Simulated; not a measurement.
# 1T-TaS2 monolayer in a perpendicular field, part 3 of 3

What dipole does a perpendicular field induce in the 1T-TaS2 monolayer? A positive field points along +c.

Plane-wave DFT, PBE-D3(BJ), built-in PAW.

So far. Step 8 (Atoms held, field 0.35 V/Å): The dipole is 0.0937 e·Å. Step 9 (Response, atoms held): The induced dipole is that of a conductor 5.00 Å thick.

## (10) Relaxing in the field, field 0.1 V/Å

This step: plane-wave DFT, PBE-D3(BJ), built-in PAW.

Now the atoms may follow the field. A weak field makes forces of meV/Å to tens of meV/Å, so the force tolerance is set well below the usual one.

File input.yaml:

```yaml
crystal:
  lattice:
    - [3.3454695955, 0.0, 0.0]
    - [-1.6727347977, 2.8972616573, 0.0]
    - [0.0, 0.0, 21.080463496]
  atoms:
    - { symbol: S, position: [0.6666666667, 0.3333333333, 0.4269355843] }
    - { symbol: Ta, position: [0.0, 0.0, 0.5] }
    - { symbol: S, position: [0.3333333333, 0.6666666667, 0.5730644157] }
kpoints:
  mp_grid: { grid: [12, 12, 1] }
hamiltonian:
  xc: pbe
  dispersion: d3bj
scf:
  occupations: { method: fermi_dirac, width: 0.05 }
  convergence: { dr2_threshold: 1.0e-10 }
efield:
  axis: 3
  dipole_correction: true
  ramp_position: 0.97
  ramp_width: 0.06
  amplitude: 0.1
relax:
  f_tol: 0.001
  max_steps: 60
output:
  write_potential: true
  write_density: true
  volumetric_format: npy
```

Started as:

```sh
dft run input.yaml --threads 4 --pin off --max-ram 6144MiB --backend cpu --events-out ev --progress --plain --runs-dir out
```

Numbers of over 12 decimals in the logs are rounded to 6 here.

The program printed:

```text
[...]
Crystal: 3 atoms, lattice volume = 204.327 Å³
Basis set: ecut = 420 eV, 4043 PW (Γ), exchange–correlation on 48×48×288 points (8 copies of the dense FFT grid, shifted against one another)
Bands: 17, of which v1, the nominal top of the filled ones, is band 13 counted from 1 (12 counted from 0)
Symmetry: 6 space group operations
k-points: 19 of 144 (time reversal used)
[...]
SCF iter   1: F=—  HF=-11740.928786 eV  |F-HF|=—  |Δ(HF+E_count)|=         —  Δρ=2.70e-2  dr2=2.01e0  ethr=3.10e-3  p=0.028 e·Å  D=2.48e-2 V/Å  ΔV_dip=-0.52 eV  dr2_dipole=2.56e-5  V_vac-E_F(+/−)=6.56/5.20 eV  ⟨swp⟩=9.9  Hψ=2290  notcnv=0
[...]
SCF iter  10: F=-11740.348554 eV  HF=-11740.348554 eV  |F-HF|=1.26e-9  |Δ(HF+E_count)|=   4.17e-9  Δρ=1.51e-7  dr2=2.62e-11  ethr=1.00e-12  p=0.027 e·Å  D=2.37e-2 V/Å  ΔV_dip=-0.50 eV  dr2_dipole=4.18e-14  V_vac-E_F(+/−)=5.70/4.32 eV  ⟨swp⟩=7.0  Hψ=2131  notcnv=0
SCF 1 converged in 10 iterations: F = -11740.348554 eV  dr2 = 2.62e-11
[...]
relax step   1: F+E_penalty+E_count = -11740.34855379 eV  Δ(F+E_penalty+E_count) = +0.000e0 eV  max|allowed force component| = 1.751e-2 eV/Å  Δτ_max = 0.0000 Å  (10 SCF iters, accepted)
[...]
SCF iter   6: F=-11740.348560 eV  HF=-11740.348560 eV  |F-HF|=3.02e-10  |Δ(HF+E_count)|=   3.38e-9  Δρ=4.93e-8  dr2=3.83e-12  ethr=1.00e-12  p=0.027 e·Å  D=2.39e-2 V/Å  ΔV_dip=-0.50 eV  dr2_dipole=2.30e-13  V_vac-E_F(+/−)=5.70/4.32 eV  ⟨swp⟩=8.0  Hψ=1882  notcnv=0
SCF 2 converged in 6 iterations: F = -11740.348560 eV  dr2 = 3.83e-12
relax step   2: F+E_penalty+E_count = -11740.34855959 eV  Δ(F+E_penalty+E_count) = -5.807e-6 eV  max|allowed force component| = 6.141e-3 eV/Å  Δτ_max = 0.0007 Å  (6 SCF iters, accepted)
SCF iter   1: F=—  HF=-11740.348678 eV  |F-HF|=—  |Δ(HF+E_count)|=         —  Δρ=8.57e-6  dr2=3.81e-7  ethr=1.37e-8  p=0.027 e·Å  D=2.39e-2 V/Å  ΔV_dip=-0.50 eV  dr2_dipole=3.62e-8  V_vac-E_F(+/−)=5.70/4.32 eV  ⟨swp⟩=2.2  Hψ=775  notcnv=0  defer=1
[...]
SCF iter   5: F=-11740.348561 eV  HF=-11740.348561 eV  |F-HF|=8.91e-10  |Δ(HF+E_count)|=   2.48e-9  Δρ=9.37e-8  dr2=1.41e-11  ethr=1.00e-12  p=0.027 e·Å  D=2.38e-2 V/Å  ΔV_dip=-0.50 eV  dr2_dipole=3.31e-13  V_vac-E_F(+/−)=5.70/4.32 eV  ⟨swp⟩=8.0  Hψ=1877  notcnv=0
SCF 3 converged in 5 iterations: F = -11740.348561 eV  dr2 = 1.41e-11
relax step   3: F+E_penalty+E_count = -11740.34856073 eV  Δ(F+E_penalty+E_count) = -1.136e-6 eV  max|allowed force component| = 1.986e-4 eV/Å  Δτ_max = 0.0002 Å  (5 SCF iters, accepted)
[...]
the band table was solved once a step of the walk had ended and its energy, with any forces and stress, was formed, with the checks that follow a solve (2239 applications of the Hamiltonian). They found nothing against the state; the energy, forces and stress were not computed again (output.eigenvalues in the input reference)
SCF converged after 5 iterations
Free energy (F): -11740.348561 eV
[...]
Internal energy: -11740.335275 eV  (E = F + TS)
E sigma→0 (E₀):  -11740.341918 eV
Entropy (-TS):   -0.013286 eV (-4.429 meV/atom)
Fermi energy:    -0.634889 eV
Dipole field:    D = 0.023819 V/Å  (p = 0.026896 e·Å, saw-weighted, corrected)
Work function:   not extracted (applied field tilts the vacuum); planar V_es + V_field profile in the machine report
[...]
--- Forces (eV/Å), atoms counted from 1 ---
  atom   1  S      0.00000000    -0.00000000    -0.00009233
  atom   2  Ta    -0.00000000    -0.00000000    -0.00010545
  atom   3  S      0.00000000     0.00000000     0.00019900
  max |Σ_I F_I| component: 1.22e-6 eV/Å
--- Band table (eV; the first three rows and the last of 19) ---
  k-point 0: bands = [... 9 lower, -3.3331, -1.3624, -1.3624, -0.5102, -0.5102, -0.3075, 3.3442, 3.3442]
  k-point 1: bands = [... 9 lower, -3.0464, -2.1761, -1.7754, -0.4987, -0.0716, 0.0329, 3.0010, 3.3133]
  k-point 2: bands = [... 9 lower, -3.5109, -2.7337, -2.3067, -0.7687, 0.5183, 0.5333, 2.6522, 3.3140]
  k-point 18: bands = [... 9 lower, -4.2959, -4.2726, -4.1246, 0.8148, 0.9749, 0.9759, 3.7510, 3.7626]
--- Relaxed structure (3 steps of the walk, 3 accepted, 0 SCFs on fresh bases) ---
  F+E_penalty+E_count = -11740.34856073 eV   max|allowed force component| = 1.986e-4 eV/Å
  atoms:
    - { symbol: S, position: [0.666667, 0.333333, 0.426915] }
    - { symbol: Ta, position: [0, 0, 0.500023] }
    - { symbol: S, position: [0.333333, 0.666667, 0.573063] }
```

Wall time 1.9 s (4 threads of AMD EPYC 9R45, shared host); peak memory 0.51 GiB; 6.8 s of CPU time.

No atom moved by 0.005 Å in the relaxation.

Numbers from this step:

| Item | Value |
| --- | --- |
| energy at zero smearing | -11740.3419 eV |
| dipole along the normal | 0.02690 e·Å |

The relaxation took 3 steps and lowered the energy by 6.9e-6 eV; the largest force on the free atoms ends at 2.0e-4 eV/Å.

The dipole is 0.0269 e·Å.

## (11) Relaxing in the field, field -0.1 V/Å

The opposite sign, again from the field-free geometry; the difference of the two cancels what relaxes without a field.

input.yaml, as its differences from that of step 10:

```diff
@@ -22,3 +22,3 @@
   ramp_width: 0.06
-  amplitude: 0.1
+  amplitude: -0.1
 relax:
```

The program printed:

```text
[...]
Crystal: 3 atoms, lattice volume = 204.327 Å³
Basis set: ecut = 420 eV, 4043 PW (Γ), exchange–correlation on 48×48×288 points (8 copies of the dense FFT grid, shifted against one another)
Bands: 17, of which v1, the nominal top of the filled ones, is band 13 counted from 1 (12 counted from 0)
Symmetry: 6 space group operations
k-points: 19 of 144 (time reversal used)
[...]
k-point 18: bands = [... 9 lower, -4.2959, -4.2726, -4.1246, 0.8148, 0.9749, 0.9759, 3.7510, 3.7626]
--- Relaxed structure (3 steps of the walk, 3 accepted, 0 SCFs on fresh bases) ---
  F+E_penalty+E_count = -11740.34856073 eV   max|allowed force component| = 1.988e-4 eV/Å
  atoms:
    - { symbol: S, position: [0.666667, 0.333333, 0.426937] }
    - { symbol: Ta, position: [0, 0, 0.499977] }
    - { symbol: S, position: [0.333333, 0.666667, 0.573085] }
[key lines of the parts left out:]
SCF converged after 5 iterations
Free energy (F): -11740.348561 eV
Fermi energy:    -0.634889 eV
Dipole field:    D = -0.023819 V/Å  (p = -0.026895 e·Å, saw-weighted, corrected)
```

Elapsed: 2 s, on 4 threads; peak memory 0.51 GiB.

Hardly anything moved in the relaxation; the energy changed by under 0.2 meV an atom.

Numbers from this step:

```yaml
dipole_along_the_normal: -0.02690 e·Å
```

The relaxation took 3 steps and lowered the energy by 6.9e-6 eV; the largest force on the free atoms ends at 2.0e-4 eV/Å.

The dipole is -0.0269 e·Å.

## (12) Response, atoms relaxed

This step: plane-wave DFT, PBE-D3(BJ), built-in PAW; response to a field along the normal, atoms relaxed.

The same analysis on the two relaxed runs holds the ionic part too; their mesh is coarser, so small differences from the held value can come from that.

This step gave:

```yaml
equivalent_conductor_thickness_p_eps_0ae: 5.021 Å
distance_between_the_outer_atoms: 3.081 Å
```

Dipole of the cell against applied field:

```tsv
applied field (V/Å)	dipole of the cell (e·Å)
-0.1000	-0.0269
0.1000	0.0269
```

Local field over the applied field, running mean. From the potentials at -0.1 and 0.1 V/Å; running mean over 2.5 Å. Table of local field over applied field by z:

```tsv
z (Å)	local field over applied field
4.5	0.999
5.0	0.997
5.5	0.991
6.0	0.975
6.5	0.928
7.0	0.821
7.5	0.675
8.0	0.518
8.5	0.366
9.0	0.207
9.5	0.0736
10.0	0.00985
10.5	-8.7e-4
11.0	0.00369
11.5	0.0600
12.0	0.182
12.5	0.340
13.0	0.493
13.5	0.650
14.0	0.798
14.5	0.916
15.0	0.970
15.5	0.990
16.0	0.997
16.5	0.999
```

Electrons, planar mean, per unit field. Induced electron density against z:

```tsv
z (Å)	induced electron density (e/Å³ per V/Å)
4.10	1.6e-6
4.39	2.8e-6
4.83	6.9e-6
5.12	1.4e-5
5.56	4.1e-5
5.86	8.0e-5
6.15	1.5e-4
6.59	4.0e-4
6.88	7.3e-4
7.17	0.00131
7.61	0.00283
7.91	0.00409
8.34	0.00425
8.64	0.00192
8.93	3.2e-4
9.37	-8.3e-4
9.66	-0.00417
9.95	-0.00799
10.39	-0.00193
10.69	0.00193
11.13	0.00799
11.42	0.00417
11.71	8.3e-4
12.15	-3.2e-4
12.44	-0.00192
12.74	-0.00425
13.18	-0.00409
13.47	-0.00283
13.91	-0.00131
14.20	-7.3e-4
14.49	-4.0e-4
14.93	-1.5e-4
15.22	-8.0e-5
15.52	-4.1e-5
15.96	-1.4e-5
16.25	-6.9e-6
16.69	-2.8e-6
16.98	-1.6e-6
```

The induced dipole is that of a conductor 5.02 Å thick.

## (13) A changed input

This step: plane-wave DFT, PBE-D3(BJ), built-in PAW.

A run with a changed input: it repeats the earlier run at 0.1 V/Å with scf.eigensolver.kind to davidson and basis.precision to f64.

input.yaml, the sections that differ from step 11:

```yaml
kpoints:
  mp_grid: { grid: [18, 18, 1] }
  band_path:
    path: [[0, 0, 0], [0.5, 0, 0], [0.33333333, 0.33333333, 0], [0, 0, 0]]
    npoints: 16
scf:
  occupations: { method: fermi_dirac, width: 0.05 }
  convergence: { dr2_threshold: 1.0e-10 }
  eigensolver: { kind: davidson }
efield:
  axis: 3
  dipole_correction: true
  ramp_position: 0.97
  ramp_width: 0.06
  amplitude: 0.1
basis:
  precision: f64
# crystal, hamiltonian, output: as in step 11
# relax: removed
```

The program printed:

```text
[...]
Crystal: 3 atoms, lattice volume = 204.327 Å³
Basis set: ecut = 420 eV, 4043 PW (Γ)
Bands: 17, of which v1, the nominal top of the filled ones, is band 13 counted from 1 (12 counted from 0)
Symmetry: 6 space group operations
k-points: 37 of 324 (time reversal used)
[...]
SCF iter  10: F=-11740.349278 eV  HF=-11740.349278 eV  |F-HF|=6.18e-11  |Δ(HF+E_count)|=  1.44e-10  Δρ=1.03e-7  dr2=2.23e-11  ethr=3.76e-12  p=0.027 e·Å  D=2.37e-2 V/Å  ΔV_dip=-0.50 eV  dr2_dipole=3.11e-13  V_vac-E_F(+/−)=5.73/4.35 eV  ⟨swp⟩=3.0  Hψ=1393  notcnv=0
SCF 1 converged in 10 iterations: F = -11740.349278 eV  dr2 = 2.23e-11
[...]
SCF converged after 10 iterations
Free energy (F): -11740.349278 eV
[...]
Internal energy: -11740.338725 eV  (E = F + TS)
E sigma→0 (E₀):  -11740.344001 eV
Entropy (-TS):   -0.010553 eV (-3.518 meV/atom)
Fermi energy:    -0.668557 eV
Dipole field:    D = 0.023703 V/Å  (p = 0.026765 e·Å, saw-weighted, corrected)
Work function:   not extracted (applied field tilts the vacuum); planar V_es + V_field profile in the machine report
[...]
--- Band table (eV; the first three rows and the last of 37) ---
  k-point 0: bands = [... 9 lower, -3.3316, -1.3626, -1.3626, -0.5164, -0.5164, -0.3118, 3.3427, 3.3427]
  k-point 1: bands = [... 9 lower, -3.1780, -1.7953, -1.5882, -0.4671, -0.2791, -0.1423, 3.1623, 3.3264]
  k-point 2: bands = [... 9 lower, -2.9264, -2.5930, -1.9685, -0.5699, 0.1341, 0.1991, 2.8409, 3.3002]
  k-point 36: bands = [... 9 lower, -4.2964, -4.2719, -4.1256, 0.8080, 0.9719, 0.9730, 3.7466, 3.7600]
```

Elapsed: 2.5 s, on 4 threads; peak memory 0.47 GiB.

This step gave:

```
energy at zero smearing : -11740.3440 eV
dipole along the normal : 0.02677 e·Å
```

Electronic bands along the path, in eV, zero at the Fermi level:

```tsv
point	band 9	band 10	band 11	band 12	band 13	band 14	band 15	band 16
Γ	-3.79	-2.66	-0.69	-0.69	0.15	0.15	0.36	4.01
halfway	-4.11	-3.58	-2.14	-1.95	-0.53	1.64	1.68	3.56
M	-4.35	-3.85	-2.83	-1.92	-1.13	2.57	3.14	4.58
halfway	-4.19	-3.86	-3.50	-2.90	0.09	2.27	2.60	3.87
K	-5.26	-3.63	-3.60	-3.46	1.48	1.64	1.64	4.42
halfway	-4.52	-3.33	-3.17	-2.06	0.32	0.78	2.39	3.38
Γ	-3.79	-2.66	-0.69	-0.69	0.15	0.15	0.36	4.01
```

```tsv
quantity	this run	earlier run	difference
dipole along the normal (e·Å)	0.02677	0.02676	7.8e-7
```

The dipole moves by under 0.5 % or 5e-5 e·Å.

Of the bands kept, 1 crosses the Fermi level on this path.

## (14) The same run with other settings: efield.ramp_width = 0.04

Another changed input: it repeats the earlier run at 0.1 V/Å with efield.ramp_width from 0.06 to 0.04.

input.yaml, as its differences from that of step 13:

```diff
@@ -20,3 +20,2 @@
   convergence: { dr2_threshold: 1.0e-10 }
-  eigensolver: { kind: davidson }
 efield:
@@ -25,3 +24,3 @@
   ramp_position: 0.97
-  ramp_width: 0.06
+  ramp_width: 0.04
   amplitude: 0.1
@@ -31,3 +30 @@
   volumetric_format: npy
-basis:
-  precision: f64
```

The program printed:

```text
[...]
Crystal: 3 atoms, lattice volume = 204.327 Å³
Basis set: ecut = 420 eV, 4043 PW (Γ)
Bands: 17, of which v1, the nominal top of the filled ones, is band 13 counted from 1 (12 counted from 0)
Symmetry: 6 space group operations
k-points: 37 of 324 (time reversal used)
[...]
SCF iter   1: F=—  HF=-11740.933258 eV  |F-HF|=—  |Δ(HF+E_count)|=         —  Δρ=2.71e-2  dr2=2.03e0  ethr=3.10e-3  p=0.028 e·Å  D=2.48e-2 V/Å  ΔV_dip=-0.52 eV  dr2_dipole=2.63e-5  V_vac-E_F(+/−)=6.58/5.23 eV  ⟨swp⟩=10.0  Hψ=4445  notcnv=0
[...]
SCF iter  10: F=-11740.349278 eV  HF=-11740.349278 eV  |F-HF|=3.64e-11  |Δ(HF+E_count)|=  1.51e-10  Δρ=1.20e-7  dr2=2.01e-11  ethr=1.00e-12  p=0.027 e·Å  D=2.37e-2 V/Å  ΔV_dip=-0.50 eV  dr2_dipole=1.84e-14  V_vac-E_F(+/−)=5.73/4.35 eV  ⟨swp⟩=3.1  Hψ=2482  notcnv=0
SCF 1 converged in 10 iterations: F = -11740.349278 eV  dr2 = 2.01e-11
[...]
SCF converged after 10 iterations
Free energy (F): -11740.349278 eV
[...]
Internal energy: -11740.338725 eV  (E = F + TS)
E sigma→0 (E₀):  -11740.344001 eV
Entropy (-TS):   -0.010553 eV (-3.518 meV/atom)
Fermi energy:    -0.652473 eV
Dipole field:    D = 0.023703 V/Å  (p = 0.026766 e·Å, saw-weighted, corrected)
Work function:   not extracted (applied field tilts the vacuum); planar V_es + V_field profile in the machine report
[...]
--- Band table (eV; the first three rows and the last of 37) ---
  k-point 0: bands = [... 9 lower, -3.3156, -1.3466, -1.3466, -0.5003, -0.5003, -0.2957, 3.3588, 3.3588]
  k-point 1: bands = [... 9 lower, -3.1619, -1.7792, -1.5721, -0.4510, -0.2631, -0.1262, 3.1784, 3.3425]
  k-point 2: bands = [... 9 lower, -2.9103, -2.5770, -1.9524, -0.5539, 0.1502, 0.2152, 2.8570, 3.3163]
  k-point 36: bands = [... 9 lower, -4.2803, -4.2559, -4.1095, 0.8240, 0.9879, 0.9891, 3.7626, 3.7760]
```

Run time: 2.3 s. Hardware: 4 threads; peak memory 0.55 GiB; 8.3 s of CPU time.

Electronic bands along the path, in eV, zero at the Fermi level:

(Unchanged from step 13.)

```tsv
quantity	this run	earlier run	difference
dipole along the normal (e·Å)	0.02677	0.02676	1.1e-6
```

The dipole moves by under 0.5 % or 5e-5 e·Å.

Of the bands kept, 1 crosses the Fermi level on this path.

## (15) Results

```yaml
gap_without_field: none
work_function_upper_face: 5.06 eV
equivalent_conductor_thickness_atoms_held: 5.00 Å
equivalent_conductor_thickness_atoms_relaxed: 5.02 Å
```

**Reading.** The induced dipole equals that of a perfect conductor 5.00 Å thick, while the outer atoms lie 3.08 Å apart. Letting the atoms follow the field adds 0.02 Å to the equivalent conductor thickness: the ionic part of the response. There is no gap over 0.03 eV, with or without the field. The first relaxation ran with spin and lost its moment, and the later runs have none; other magnetic states were not tried. Spin-orbit coupling is left out, which matters for the bands of elements this heavy.

[Logs are printed without paths, hosts, clocks, repeated set-up lines and the standing remarks that a program may print on its own settings, such as how far it seeks lower states.]

[Hosts, paths, dates, database ids (printed as entryN), source tags and the programs' standing remarks are cut or masked in the printed files.]

[Maps of the electrostatic potential energy from the program leave out the sawtooth potential of an applied field or a dipole correction, so their vacuum need not be flat; planar profiles and work functions include it.]
